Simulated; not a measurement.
Consider Pb(100).

The cell holds 7 atoms: 7 Pb. Its edges and angles: a = 3.500 Å, b = 3.500 Å, c = 32.850 Å, α = 90.0°, β = 90.0°, γ = 90.0°. Vacuum lies along c.

```xyz
7
Lattice="3.5002 0.0000 0.0000 0.0000 3.5002 0.0000 0.0000 0.0000 32.8500" Properties=species:S:1:pos:R:3
Pb    0.0000    0.0000    9.0000
Pb    1.7501    1.7501   11.4750
Pb    0.0000    0.0000   13.9500
Pb    1.7501    1.7501   16.4250
Pb    0.0000    0.0000   18.9000
Pb    1.7501    1.7501   21.3750
Pb    0.0000    0.0000   23.8500
```

Computed with an electronic-structure code: plane-wave DFT, PBE, built-in PAW. Run with cutoff 420 eV, 14×14×1 k-mesh, smearing width 0.1 eV, metal Pb, face 100, 7 layers. The atoms are held at bulk positions with the tabulated experimental lattice constant.

Running mean over 2.475 Å of the planar mean; the ramp of the sawtooth is left out.

Question: Predict the electron's electrostatic potential energy less the Fermi level against z.

In the vacuum the potential turns flat, and its height over the Fermi level, 3.74 eV, is the work function of the face beside that plateau.

The electron's electrostatic potential energy less the Fermi level by z:

| z (Å) | electron's electrostatic potential energy less the Fermi level (eV) |
| --- | --- |
| 4 | 3.74 |
| 5 | 3.73 |
| 6 | 3.64 |
| 7 | 2.59 |
| 8 | -2.26 |
| 9 | -5.27 |
| 10 | -5.49 |
| 11 | -5.53 |
| 12 | -5.56 |
| 13 | -5.59 |
| 14 | -5.59 |
| 15 | -5.57 |
| 16 | -5.55 |
| 17 | -5.55 |
| 18 | -5.57 |
| 19 | -5.59 |
| 20 | -5.59 |
| 21 | -5.55 |
| 22 | -5.52 |
| 23 | -5.49 |
| 24 | -5.14 |
| 25 | -1.46 |
| 26 | 2.96 |
| 27 | 3.67 |
| 28 | 3.73 |
| 29 | 3.74 |

Measured cost of this study's runs, whether or not they are used above (PBE, Pb, 7 atoms, cutoff 420 eV), all on 4 threads of Arm Neoverse V2, shared host:

| run | k-mesh | runs | wall time |
| --- | --- | --- | --- |
| SCF | 14×14×1 | 8 | 25 to 30 s each |
| SCF (altered settings) | 14×14×1 | 1 | 32 s |
| SCF (altered settings) | 5×5×1 | 1 | 4.8 s |

[Logs are printed without paths, hosts, clocks, repeated set-up lines and the standing remarks that a program may print on its own settings, such as how far it seeks lower states.]

[Hosts, paths, dates, database ids (printed as entryN), source tags and the programs' standing remarks are cut or masked in the printed files.]

[Maps of the electrostatic potential energy from the program leave out the sawtooth potential of an applied field or a dipole correction, so their vacuum need not be flat; planar profiles and work functions include it.]
